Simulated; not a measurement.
**Ir(111) / 5.5 Å vacuum / Pd(111) under bias**

Do two unlike metals across vacuum rectify? Test case: Ir(111) / 5.5 Å vacuum / Pd(111).

Method: plane-wave DFT, LDA, PAW files; density and current solved under bias between two reservoirs (Landauer), atoms on ideal sites; PAW set soft_1.

## 1. The starting structure

The cell holds 22 atoms: 11 Ir and 11 Pd. Cell: a = 2.715 Å, b = 2.715 Å, c = 64.718 Å, α = 90.0°, β = 90.0°, γ = 120.0°. It derives from Ir and Pd. Regions: left lead, 11 atoms (11 Ir); right lead, 11 atoms (11 Pd). Vacuum lies along c.

## 2. The bias sweep

The density is solved on a 8×8 mesh with one point along the slab's normal, since vacuum closes the cell; the transmission takes a finer 18×18 mesh, because tunnelling weighs small parts of the zone. The current is taken at 300 K, and the energy step of 0.036 eV resolves that Fermi function; the density is filled with the wider smearing of 0.1 eV, which the coarser mesh needs. The outer part of each lead acts as a reservoir. Both signs of the bias are run because the two electrodes differ.

Input file input.yaml:

```yaml
crystal:
  lattice:
    - [2.7148657757, 0.0, 0.0]
    - [-1.3574328878, 2.3511427296, 0.0]
    - [0.0, 0.0, 64.7180355265]
  atoms:
    - { symbol: Ir, position: [0.0, 0.0, 0.1081615031] }
    - { symbol: Ir, position: [0.3333333333, 0.6666666667, 0.1424128305] }
    - { symbol: Ir, position: [0.6666666667, 0.3333333333, 0.1766641579] }
    - { symbol: Ir, position: [0.0, 0.0, 0.2109154853] }
    - { symbol: Ir, position: [0.3333333333, 0.6666666667, 0.2451668127] }
    - { symbol: Ir, position: [0.6666666667, 0.3333333333, 0.2794181401] }
    - { symbol: Ir, position: [0.0, 0.0, 0.3136694675] }
    - { symbol: Ir, position: [0.3333333333, 0.6666666667, 0.3479207949] }
    - { symbol: Ir, position: [0.6666666667, 0.3333333333, 0.3821721223] }
    - { symbol: Ir, position: [0.0, 0.0, 0.4164234497] }
    - { symbol: Ir, position: [0.3333333333, 0.6666666667, 0.4506747771] }
    - { symbol: Pd, position: [0.0, 0.0, 0.5356588152] }
    - { symbol: Pd, position: [0.3333333333, 0.6666666667, 0.5712767834] }
    - { symbol: Pd, position: [0.6666666667, 0.3333333333, 0.6068947516] }
    - { symbol: Pd, position: [0.0, 0.0, 0.6425127197] }
    - { symbol: Pd, position: [0.3333333333, 0.6666666667, 0.6781306879] }
    - { symbol: Pd, position: [0.6666666667, 0.3333333333, 0.7137486561] }
    - { symbol: Pd, position: [0.0, 0.0, 0.7493666242] }
    - { symbol: Pd, position: [0.3333333333, 0.6666666667, 0.7849845924] }
    - { symbol: Pd, position: [0.6666666667, 0.3333333333, 0.8206025606] }
    - { symbol: Pd, position: [0.0, 0.0, 0.8562205287] }
    - { symbol: Pd, position: [0.3333333333, 0.6666666667, 0.8918384969] }
kpoints:
  mp_grid: { grid: [8, 8, 1] }
hamiltonian:
  xc: lda
  pseudopotentials: { kind: paw, paw: { folder: soft_1 }, xc_functional: pbe }
scf:
  occupations: { method: fermi_dirac, width: 0.1 }
  max_iter: 80
output:
  current_voltage:
    leads: [[4, 5], [15, 16]]
    bias: [0.3, -0.3, 0.6, -0.6]
    kmesh: [18, 18]
    de: 0.036
    electrode_ends: [10, 11]
  write_potential: true
  write_density: true
  volumetric_format: npy
  elf: true
```

Launch:

```sh
$ dft run input.yaml --threads 4 --pin off --max-ram 15360MiB --backend cpu --events-out ev --progress --plain --runs-dir out
```

Numbers of over 12 decimals in the logs are rounded to 6 here.

Output:

```text
Engine: dft, x86_64-unknown-linux-gnu
Pseudopotentials: kind: paw
Pseudopotential: Ir, paw, valence charge 17, recommended cutoff 420 eV (normal), soft_1/Ir.paw
Pseudopotential: Pd, paw, valence charge 18, recommended cutoff 420 eV (normal), soft_1/Pd.paw
Functional definition: SPW92
  exchange = slater_x
  correlation = pw_c
Crystal: 22 atoms, lattice volume = 413.098 Å³
Basis set: ecut = 420 eV, 8143 PW (Γ)
Bands: 231, of which v1, the nominal top of the filled ones, is band 193 counted from 1 (192 counted from 0)
Symmetry: 6 space group operations
Space group: P3m1 (ITA 156), of the structure as read, at distance tolerance 7.4e-5 Å
k-points: 10 of 64 (time reversal used)
Non-local potential: Ir, projectors of the file, l = 0: 3, l = 1: 2, l = 2: 2, l = 3: 1
Non-local potential: Pd, projectors of the file, l = 0: 2, l = 1: 2, l = 2: 2, l = 3: 1
PAW form: soft (Blöchl's): semilocal exchange-correlation on the pseudo side does not see the compensation charge
PAW frozen core: Ir, regenerated for the run's functional, and the local potential with it (the file was generated under x = pbe(κ = 0.804, μ = 0.219515), c = pbe(β = 0.066725))
PAW frozen core: Pd, regenerated for the run's functional, and the local potential with it (the file was generated under x = pbe(κ = 0.804, μ = 0.219515), c = pbe(β = 0.066725))
PAW one-centre angular grid: Ir, 590 points (default); XC on 64 Gauss nodes
PAW one-centre angular grid: Pd, 590 points (default); XC on 64 Gauss nodes
Initial wavefunctions: pseudopotential atomic-orbital guess
Functional: x = slater, c = lda
SCF iter   1: F=—  HF=-203672.291572 eV  |F-HF|=—  |Δ(HF+E_count)|=         —  Δρ=2.95e-1  dr2=5.65e4  ethr=3.10e-3  ⟨swp⟩=7.0  Hψ=8915  notcnv=0  defer=36
preconditioner: auto → LDOS  [metal: Δε(μ)=0.007 eV  Ē_g=7.580 eV  σ=0.100 eV  W_gap=0.02  n_scr=96 (ndim 8)  ℏωp=26.4 eV  f_vac=0.211  D(μ)=23.45/eV (n_scr^D=288)  β→1.0]
SCF iter   2: F=—  HF=-203631.264773 eV  |F-HF|=—  |Δ(HF+E_count)|=    4.10e1  Δρ=2.08e-1  dr2=2.17e3  ethr=3.10e-3  ⟨swp⟩=4.0  Hψ=6002  notcnv=0  defer=103
SCF iter   3: F=—  HF=-203597.744011 eV  |F-HF|=—  |Δ(HF+E_count)|=    3.35e1  Δρ=3.21e-2  dr2=6.79e1  ethr=3.10e-3  ⟨swp⟩=3.2  Hψ=5685  notcnv=0  defer=157
SCF iter   4: F=—  HF=-203597.094889 eV  |F-HF|=—  |Δ(HF+E_count)|=   6.49e-1  Δρ=1.00e-2  dr2=5.48e0  ethr=3.10e-3  ⟨swp⟩=2.2  Hψ=2773  notcnv=0  defer=136
SCF iter   5: F=—  HF=-203597.039560 eV  |F-HF|=—  |Δ(HF+E_count)|=   5.53e-2  Δρ=4.30e-3  dr2=1.02e0  ethr=1.42e-3  ⟨swp⟩=2.2  Hψ=3154  notcnv=0  defer=133
SCF iter   6: F=—  HF=-203597.003127 eV  |F-HF|=—  |Δ(HF+E_count)|=   3.64e-2  Δρ=2.16e-3  dr2=2.13e-1  ethr=2.65e-4  ⟨swp⟩=2.1  Hψ=3374  notcnv=0  defer=133
SCF iter   7: F=—  HF=-203597.000982 eV  |F-HF|=—  |Δ(HF+E_count)|=   2.15e-3  Δρ=1.24e-3  dr2=1.02e-1  ethr=5.52e-5  ⟨swp⟩=2.0  Hψ=2394  notcnv=0  defer=133
SCF iter   8: F=—  HF=-203597.000426 eV  |F-HF|=—  |Δ(HF+E_count)|=   5.56e-4  Δρ=6.42e-4  dr2=1.56e-2  ethr=2.64e-5  ⟨swp⟩=1.6  Hψ=2336  notcnv=0  defer=133
SCF iter   9: F=—  HF=-203597.000102 eV  |F-HF|=—  |Δ(HF+E_count)|=   3.24e-4  Δρ=3.48e-4  dr2=9.72e-3  ethr=4.05e-6  ⟨swp⟩=1.7  Hψ=2816  notcnv=0  defer=133
SCF iter  10: F=—  HF=-203597.000036 eV  |F-HF|=—  |Δ(HF+E_count)|=   6.62e-5  Δρ=1.13e-4  dr2=8.83e-4  ethr=2.52e-6  ⟨swp⟩=1.2  Hψ=2184  notcnv=0  defer=133
SCF iter  11: F=—  HF=-203597.000053 eV  |F-HF|=—  |Δ(HF+E_count)|=   1.78e-5  Δρ=2.49e-5  dr2=2.31e-5  ethr=2.29e-7  ⟨swp⟩=1.8  Hψ=2667  notcnv=0  defer=133
SCF iter  12: F=—  HF=-203597.000382 eV  |F-HF|=—  |Δ(HF+E_count)|=   3.29e-4  Δρ=1.01e-5  dr2=3.95e-6  ethr=5.99e-9  ⟨swp⟩=2.1  Hψ=3410  notcnv=0  defer=133
SCF iter  13: F=—  HF=-203597.000382 eV  |F-HF|=—  |Δ(HF+E_count)|=   1.28e-7  Δρ=4.04e-6  dr2=6.34e-7  ethr=1.03e-9  ⟨swp⟩=2.0  Hψ=2932  notcnv=0  defer=133
SCF iter  14: F=—  HF=-203597.000382 eV  |F-HF|=—  |Δ(HF+E_count)|=   9.72e-9  Δρ=1.88e-6  dr2=1.04e-7  ethr=1.65e-10  ⟨swp⟩=1.7  Hψ=2564  notcnv=0  defer=133
SCF iter  15: F=-203597.000382 eV  HF=-203597.000382 eV  |F-HF|=4.63e-8  |Δ(HF+E_count)|=  9.90e-10  Δρ=8.39e-7  dr2=4.74e-8  ethr=2.60e-11  ⟨swp⟩=12.1  Hψ=6752  notcnv=0
SCF 1 converged in 15 iterations: F = -203597.000382 eV  dr2 = 4.74e-8
  greatest PAW one-centre occupation: 1.000 electrons in one spin orbital (limit 2), on the Ir atom at site 2 (counted from 0), in its partial waves of l = 0
bias +0 V, iteration  1: dr2 2.61e-1 eV, mean Fermi level 15.8459 eV
bias +0 V, iteration  2: dr2 4.83e-3 eV, mean Fermi level 15.8457 eV
bias +0 V, iteration  3: dr2 1.78e-3 eV, mean Fermi level 15.8481 eV
bias +0 V, iteration  4: dr2 2.38e-4 eV, mean Fermi level 15.8469 eV
bias +0 V, iteration  5: dr2 6.81e-5 eV, mean Fermi level 15.8470 eV
bias +0 V, iteration  6: dr2 1.71e-5 eV, mean Fermi level 15.8470 eV
bias +0 V, iteration  7: dr2 1.16e-6 eV, mean Fermi level 15.8470 eV
bias +0 V, iteration  8: dr2 4.12e-7 eV, mean Fermi level 15.8470 eV
bias +0 V, iteration  9: dr2 4.95e-8 eV, mean Fermi level 15.8470 eV
bias +0.3 V, iteration  1: dr2 7.36e2 eV, mean Fermi level 15.8764 eV
bias +0.3 V, iteration  2: dr2 8.82e1 eV, mean Fermi level 15.8570 eV
bias +0.3 V, iteration  3: dr2 3.70e-1 eV, mean Fermi level 15.8510 eV
bias +0.3 V, iteration  4: dr2 2.92e-3 eV, mean Fermi level 15.8501 eV
bias +0.3 V, iteration  5: dr2 1.92e-5 eV, mean Fermi level 15.8499 eV
bias +0.3 V, iteration  6: dr2 4.35e-6 eV, mean Fermi level 15.8499 eV
bias +0.3 V, iteration  7: dr2 2.69e-7 eV, mean Fermi level 15.8498 eV
bias +0.3 V, iteration  8: dr2 1.43e-7 eV, mean Fermi level 15.8499 eV
bias +0.3 V, iteration  9: dr2 1.98e-8 eV, mean Fermi level 15.8498 eV
bias -0.3 V, iteration  1: dr2 1.81e-3 eV, mean Fermi level 15.8442 eV
bias -0.3 V, iteration  2: dr2 3.87e-4 eV, mean Fermi level 15.8450 eV
bias -0.3 V, iteration  3: dr2 6.53e-6 eV, mean Fermi level 15.8452 eV
bias -0.3 V, iteration  4: dr2 3.38e-6 eV, mean Fermi level 15.8453 eV
bias -0.3 V, iteration  5: dr2 3.67e-7 eV, mean Fermi level 15.8453 eV
bias -0.3 V, iteration  6: dr2 7.08e-8 eV, mean Fermi level 15.8453 eV
bias +0.6 V, iteration  1: dr2 4.04e-3 eV, mean Fermi level 15.8506 eV
bias +0.6 V, iteration  2: dr2 1.71e-4 eV, mean Fermi level 15.8509 eV
bias +0.6 V, iteration  3: dr2 1.66e-5 eV, mean Fermi level 15.8512 eV
bias +0.6 V, iteration  4: dr2 1.68e-6 eV, mean Fermi level 15.8512 eV
bias +0.6 V, iteration  5: dr2 1.81e-7 eV, mean Fermi level 15.8512 eV
bias +0.6 V, iteration  6: dr2 1.42e-8 eV, mean Fermi level 15.8512 eV
bias -0.6 V, iteration  1: dr2 5.98e-3 eV, mean Fermi level 15.8428 eV
bias -0.6 V, iteration  2: dr2 1.64e-3 eV, mean Fermi level 15.8438 eV
bias -0.6 V, iteration  3: dr2 4.54e-5 eV, mean Fermi level 15.8440 eV
bias -0.6 V, iteration  4: dr2 1.52e-5 eV, mean Fermi level 15.8441 eV
bias -0.6 V, iteration  5: dr2 1.72e-6 eV, mean Fermi level 15.8441 eV
bias -0.6 V, iteration  6: dr2 3.06e-7 eV, mean Fermi level 15.8441 eV
bias -0.6 V, iteration  7: dr2 9.60e-8 eV, mean Fermi level 15.8441 eV
transmission: 141 of 1406 steps passed
transmission: 282 of 1406 steps passed
[...]
transmission: 1443 of 1443 steps passed
WARN: The output density's exchange-correlation potential varies sharply where the density is thin. Do not read a vacuum level from v_tot or v_xc, or from such a field of the output density. On a cell that repeats whose density bears no net charge and no dipole along the vacuum's axis use v_es (v_loc + v_h of the components); under efield.dipole_correction with no amplitude use v_es + v_field, which holds any externa [...]
SCF converged after 15 iterations
Free energy (F): -203597.000382 eV
Harris-Foulkes:  -203597.000382 eV  (|F-HF|=4.63e-8)
Internal energy: -203595.856517 eV  (E = F + TS)
E sigma→0 (E₀):  -203596.428450 eV
Entropy (-TS):   -1.143864 eV (-51.994 meV/atom)
Fermi energy:    15.842951 eV
--- Per-component energies (eV) ---
  E_band       = -5031.514899
  E_kinetic    = 10870.636505
  E_local      = -636739.807594  (includes V_loc(G=0)·N_el)
  E_nonlocal   = 6305.261763
  E_hartree    = 313570.248804
  E_xc         = -4032.005288
  E_vxc        = -4742.812739  (∫ρ·V_xc dr)
  E_paw        = -139446.466040  (= ΣΔE_a)
  E_vpaw       = -7865.342155  (= ΣTr[D̂ρ^β])
  E_aug_tail   = 0.005840  (compensation charges beyond the density's cutoff)
  E_ewald      = 245864.252901
  E_core_change = 12.016591  (= ΣΔE_core)
  E_smearing   = -1.143864  (= −TS)
  E_closure    = -0.000000  (closes the sum)
  Σ components = -203597.000382   (vs F -203597.000382, Δ=0.00e0)
--- Band table (eV; the first three rows and the last of 10) ---
  k-point 0: bands = [... 189 lower, 14.7987, 14.8109, 14.8109, 14.9256, 14.9800, 14.9800, 15.0825, 15.0825, ... 34 higher]
  k-point 1: bands = [... 189 lower, 14.6847, 14.7218, 14.7664, 14.8221, 14.8250, 14.9133, 14.9668, 14.9860, ... 34 higher]
  k-point 2: bands = [... 189 lower, 14.8227, 14.8847, 14.9327, 15.0414, 15.0711, 15.1869, 15.2388, 15.2680, ... 34 higher]
  k-point 9: bands = [... 189 lower, 15.9415, 15.9642, 16.1741, 16.2586, 16.3520, 16.5150, 16.5230, 16.6748, ... 34 higher]
--- Current–voltage curve ---
  leads      : [4, 5] from 7.00 to 29.17 and [15, 16] from 34.67 to 57.72 Å, reservoirs outside 21.11 and 43.05
  electrodes : end at 29.17 and 34.67 Å
  density    : 257 bands, filled at a thermal energy of 1.000e-1 eV; current at 300 K
  bias (V)   current (A)   every other point   every other energy   edges, levels   drop (V)   electrons moved   misfit (meV)   iterations
        +0      0.0000e0            0.0000e0             0.0000e0        0.0000e0     +0.000            0.00e0           38.8   9
      +0.3     3.0369e-7           2.7331e-7            3.0326e-7      1.8736e-11     +0.298           3.38e-3           39.2   9
      -0.3    -3.7337e-7          -3.5366e-7           -3.7219e-7       5.4550e-9     -0.298          -3.68e-3           39.0   6
      +0.6     7.0563e-7           6.3566e-7            7.0348e-7      1.3843e-10     +0.596           7.17e-3           39.2   6
      -0.6    -8.1446e-7          -7.0726e-7           -8.1476e-7       9.7148e-9     -0.596          -7.57e-3           39.1   7
  At 0 V the conductance is 1.0096e-6 S, 1.5817e13 S/m².
```

Elapsed: 6.2 min, on 4 threads of AMD EPYC 9R14 (Zen 4), shared host; peak memory 2.9 GiB.

Reading the cycles: dr2 is the Hartree energy of the density residual (eV), the measure of convergence; HF is the Harris–Foulkes estimate of the energy, which meets the free energy F at convergence.

Numbers from this step:

* free energy: -203597.0004 eV
* energy at zero smearing: -203596.4284 eV
* Fermi energy: 15.84 eV
* conductance at 0 V: 1.58e13 S/m²
* conductance at 0 V per cell: 0.01303 G₀
* current at 0.3 V: 3.04e-7 A
* voltage drop at 0.3 V: 0.2980 V
* current at -0.3 V: -3.73e-7 A
* voltage drop at -0.3 V: -0.2979 V
* current at 0.6 V: 7.06e-7 A
* voltage drop at 0.6 V: 0.5960 V
* current at -0.6 V: -8.14e-7 A
* voltage drop at -0.6 V: -0.5957 V
* cell area: 6.383 Å²
* I/V at the lowest positive bias, per cell: 0.01307 G₀

Cell area 6.383 Å². Current through one cell, I against bias:

```csv
bias (V),"current through one cell, I (μA)"
-0.600,-0.814
-0.300,-0.373
0.000,0
0.300,0.304
0.600,0.706
```

Curves for up to five of the biases; the window between the two Fermi levels is ±V/2. Transmission per spin, zone mean against energy, zero at the mean Fermi level; read off at these points:

```csv
energy (eV),0 V,0.3 V,-0.3 V,0.6 V,-0.6 V
-0.576,-,-,-,0.0187,0.0205
-0.540,-,-,-,0.0188,0.0184
-0.468,-,-,-,0.0316,0.0169
-0.432,-,0.0244,0.0182,0.0303,0.0150
-0.396,-,0.0238,0.0188,0.0271,0.0145
-0.360,-,0.0207,0.0202,0.0225,0.0144
-0.288,0.0200,0.0174,0.0187,0.0175,0.0160
-0.252,0.0184,0.0180,0.0175,0.0168,0.0189
-0.216,0.0158,0.0188,0.0173,0.0157,0.0213
-0.144,0.0131,0.0154,0.0168,0.0160,0.0201
-0.108,0.0131,0.0181,0.0175,0.0166,0.0194
-0.072,0.0130,0.0126,0.0173,0.0180,0.0198
-0.036,0.0129,0.0123,0.0179,0.0188,0.0179
0.000,0.0127,0.0121,0.0169,0.0157,0.0177
0.036,0.0134,0.0120,0.0150,0.0135,0.0177
0.072,0.0140,0.0122,0.0157,0.0128,0.0163
0.108,0.0147,0.0125,0.0142,0.0126,0.0166
0.144,0.0145,0.0126,0.0139,0.0127,0.0155
0.216,0.0146,0.0144,0.0137,0.0131,0.0147
0.252,0.0136,0.0153,0.0139,0.0136,0.0145
0.288,0.0139,0.0152,0.0140,0.0141,0.0144
0.360,-,0.0160,0.0142,0.0162,0.0139
0.396,-,0.0151,0.0144,0.0174,0.0141
0.432,-,0.0157,0.0145,0.0172,0.0143
0.468,-,-,-,0.0173,0.0143
0.540,-,-,-,0.0175,0.0145
0.576,-,-,-,0.0177,0.0148
```

Open channels of the leads at 0 V, zone mean against energy, zero at the Fermi level:

```csv
energy (eV),channels left,channels right
-0.288,1.45,1.94
-0.252,1.45,1.91
-0.216,1.45,1.83
-0.180,1.45,1.72
-0.144,1.41,1.55
-0.108,1.41,1.44
-0.072,1.49,1.33
-0.036,1.52,1.27
0.000,1.56,0.994
0.036,1.65,0.901
0.072,1.69,0.892
0.108,1.69,0.892
0.144,1.73,0.873
0.180,1.75,0.651
0.216,1.88,0.651
0.252,1.78,0.651
0.288,1.78,0.485
```

The Hartree potential energy less that at 0 V, planar mean by z:

```csv
z (Å),0.3 V (eV),-0.3 V (eV),0.6 V (eV),-0.6 V (eV)
5,0.140,-0.140,0.279,-0.283
10,0.153,-0.152,0.304,-0.303
15,0.152,-0.151,0.304,-0.302
20,0.152,-0.150,0.303,-0.300
25,0.152,-0.151,0.302,-0.302
30,0.138,-0.145,0.286,-0.294
35,-0.145,0.146,-0.292,0.293
40,-0.146,0.148,-0.294,0.295
45,-0.146,0.147,-0.293,0.295
50,-0.147,0.148,-0.295,0.297
55,-0.147,0.148,-0.296,0.297
60,-0.126,0.126,-0.254,0.253
```

Valence density in the ca plane at fractional y = 0.667, with atoms of Ir and Pd within 0.2 Å of it. It is the smooth field of the valence electrons, not physical close to the nuclei.

Ten steps, logarithmic in the rise over the least value, from '0' (0 e/Å³) to '9' (14 e/Å³), each cell a mean:
```
34554334554322332110000000013554212222212455
34554334554222332110000000013554212222212455
23443223443224554210000000012443222454322344
23332222332236776310000000012222224787522232
22222112222247898520000000001222126999632222
22222112222247898520000000011222126999632222
22332222332236786410000000012222224788522222
23443223443234554210000000012443223455322344
```
Columns run along c (16.0 Å, from fractional 0.37 to 0.62 of the cell), rows up along a (2.7 Å). Atoms in or near the plane, at fractional coordinates: Ir at (0.45, 0.33), Pd at (0.57, 0.33).

Electrostatic potential energy in the ca plane at fractional y = 0.667, with atoms of Ir and Pd within 0.2 Å of it. With pseudopotentials it is smooth inside the atoms' cores, unlike the true potential.

Ten even steps from '0' (-49 eV) to '9' (22 eV), each cell a mean:
```
86447886446898888999999999998657899989999755
86446886446898888999999999998657899989999755
87667887667887557899999999998778998766899877
88888998888974103799999999999889997323689988
99999999999961000589999999999999985100489999
99999999999961000589999999999999985100489999
98888998888973002799999999999889996312589988
87668988667887546899999999998778998656899877
```
Columns run along c (16.0 Å, from fractional 0.37 to 0.62 of the cell; values clipped at the 3rd and 97th percentile), rows up along a (2.7 Å). Atoms in or near the plane, at fractional coordinates: Ir at (0.45, 0.33), Pd at (0.57, 0.33).

ELF in the ca plane at fractional y = 0.667, with atoms of Ir and Pd within 0.2 Å of it. It is the smooth field of the valence electrons, not physical close to the nuclei.

Values, 5 rows by 16 columns, each cell a mean:
```
0.36 0.36 0.33 0.42 0.27 0.32 0.30 0.10 0.01 0.11 0.32 0.32 0.19 0.21 0.20 0.38
0.32 0.33 0.30 0.34 0.29 0.38 0.28 0.10 0.01 0.11 0.27 0.26 0.23 0.32 0.20 0.31
0.29 0.26 0.22 0.28 0.37 0.55 0.34 0.09 0.01 0.11 0.21 0.20 0.32 0.36 0.24 0.21
0.30 0.25 0.20 0.29 0.37 0.53 0.36 0.09 0.01 0.10 0.21 0.21 0.32 0.32 0.25 0.21
0.30 0.29 0.28 0.31 0.32 0.46 0.29 0.09 0.01 0.11 0.25 0.23 0.27 0.38 0.21 0.26
```
Columns run along c (16.0 Å, from fractional 0.37 to 0.62 of the cell), rows up along a (2.7 Å). Atoms in or near the plane, at fractional coordinates: Ir at (0.45, 0.33), Pd at (0.57, 0.33).

The biased cycles converged, and the potential of a lead differs from one period to the next by at most 39 meV, within some hundredths of an eV as wanted.

By hand: at 0.6 V the transmission averages 0.0151 per spin between −V/2 and V/2, so I ≈ G0 T V = 7.748×10⁻⁵ S × 0.0151 × 0.6 V = 7.0e-7 A, against 7.1e-7 A from the program's sum.

## 3. Differences of the sweep

This step: plane-wave DFT, LDA, PAW files; density and current solved under bias between two reservoirs (Landauer), differences of the sweep; PAW set soft_1.

dI/dV by differences against bias:

```csv
bias (V),dI/dV by differences (G0 a cell)
-0.450,0.0190
-0.150,0.0161
0.150,0.0131
0.450,0.0173
```

Rectification, by row:

```csv
|V| (V),I(+V) / |I(-V)|
0.3,0.8134
0.6,0.8664
```

[end of part 1 of 2]

[Logs are printed without paths, hosts, clocks, repeated set-up lines and the standing remarks that a program may print on its own settings, such as how far it seeks lower states.]

[Hosts, paths, dates, database ids (printed as entryN), source tags and the programs' standing remarks are cut or masked in the printed files.]
